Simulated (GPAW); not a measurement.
# Cl-GaAs-Cl chair monolayer: dipole along the normal against field, fitted and tested on a withheld row

System: Cl-GaAs-Cl chair monolayer, 2 Cl, 1 As and 1 Ga in the cell. Cell as run: a = 4.203, b = 4.203, c = 19.104 Å, angles 90.0, 90.0, 120.0°, 4 atoms. From the study “Cl-GaAs-Cl chair monolayer in an electric field”.

Method: GPAW, PAW setups; layer in a repeated cell with vacuum, relaxation of atoms and in-plane cell; induced dipole against applied field (GPAW 26.7.0). Settings shared by all rows: cutoff 400 eV. The levels nearest the Fermi level on the mesh lie 0.705 eV apart, so the slab is gapped there: the smearing puts the Fermi level inside the gap, and from either face the ionisation energy is the work function plus 0.38 eV. Both are Kohn-Sham levels on the mesh, and semilocal gaps are too small, so the affinity tends to come out too large and the ionisation energy too small. The relaxation of atoms and cell ran in a fully periodic cell without the dipole layer, so the atoms of this polar layer felt a small spurious field. The layer's cell and atoms come from the relaxation; spin-orbit coupling and temperature are left out.

Computed values, one withheld:

| field (V/Å) | dipole along the normal (e·Å) |
| --- | --- |
| -0.2 | -0.1824 |
| -0.1 | -0.1340 |
| -0.05 | -0.1098 |
| 0 | -0.0857 |
| 0.05 | -0.0613 |
| 0.1 | ? |
| 0.2 | 0.0114 |
| 0.3 | 0.0600 |

**Question.** Fit the rows given and predict the dipole along the normal at field = 0.1 V/Å.

**Law.** In a weak field the induced dipole is proportional to the field, so the points should lie on a straight line whose intercept is the permanent dipole. In symbols, p = c0 + c1 F, with dipole along the normal in e·Å.

**Fit.** Least squares on 7 rows: the means are 0.0285714 for F and -0.0716857 for the value; the sums about the means are Sxx = 0.179286 and Sxy = 0.0869221. So c1 = Sxy/Sxx = 0.484825 and c0 = -0.0716857 − c1 × 0.0285714 = -0.085538.

| field (V/Å) | computed | fit | computed − fit |
| --- | --- | --- | --- |
| -0.2 | -0.1824 | -0.18250 | 0.00010 |
| -0.1 | -0.1340 | -0.13402 | 0.00002 |
| -0.05 | -0.1098 | -0.10978 | -0.00002 |
| 0 | -0.0857 | -0.08554 | -0.00016 |
| 0.05 | -0.0613 | -0.06130 | 0.00000 |
| 0.2 | 0.0114 | 0.01143 | -0.00003 |
| 0.3 | 0.0600 | 0.05991 | 0.00009 |

The slope, 0.485 e Å²/V, is the response of the cell; times 14.40 eV Å it is a polarisability volume α of 6.98 Å³. Over the cell's area of 15.3 Å², 4πα/A = 5.73 Å, which in a slab model is d (1 − 1/ε).

**Prediction.** At field = 0.1 V/Å the law predicts -0.03706 e·Å. The computed value is -0.0371 e·Å, within one unit of its last digit of the prediction. The row lies between fitted rows, so this is an interpolation. The miss is of the size of the rounding of the printed values.

Measured cost of this study's runs, whether or not they are used above (GPAW, whole script, PBE, GaAsCl2, 4 atoms, k-mesh 9×9, cutoff 400 eV): 8 runs, 26 to 66 s each, on 1 thread of Arm Neoverse V1, shared host.

[Hosts, paths, dates, database ids (printed as entryN), source tags and the programs' standing remarks are cut or masked in the printed files.]
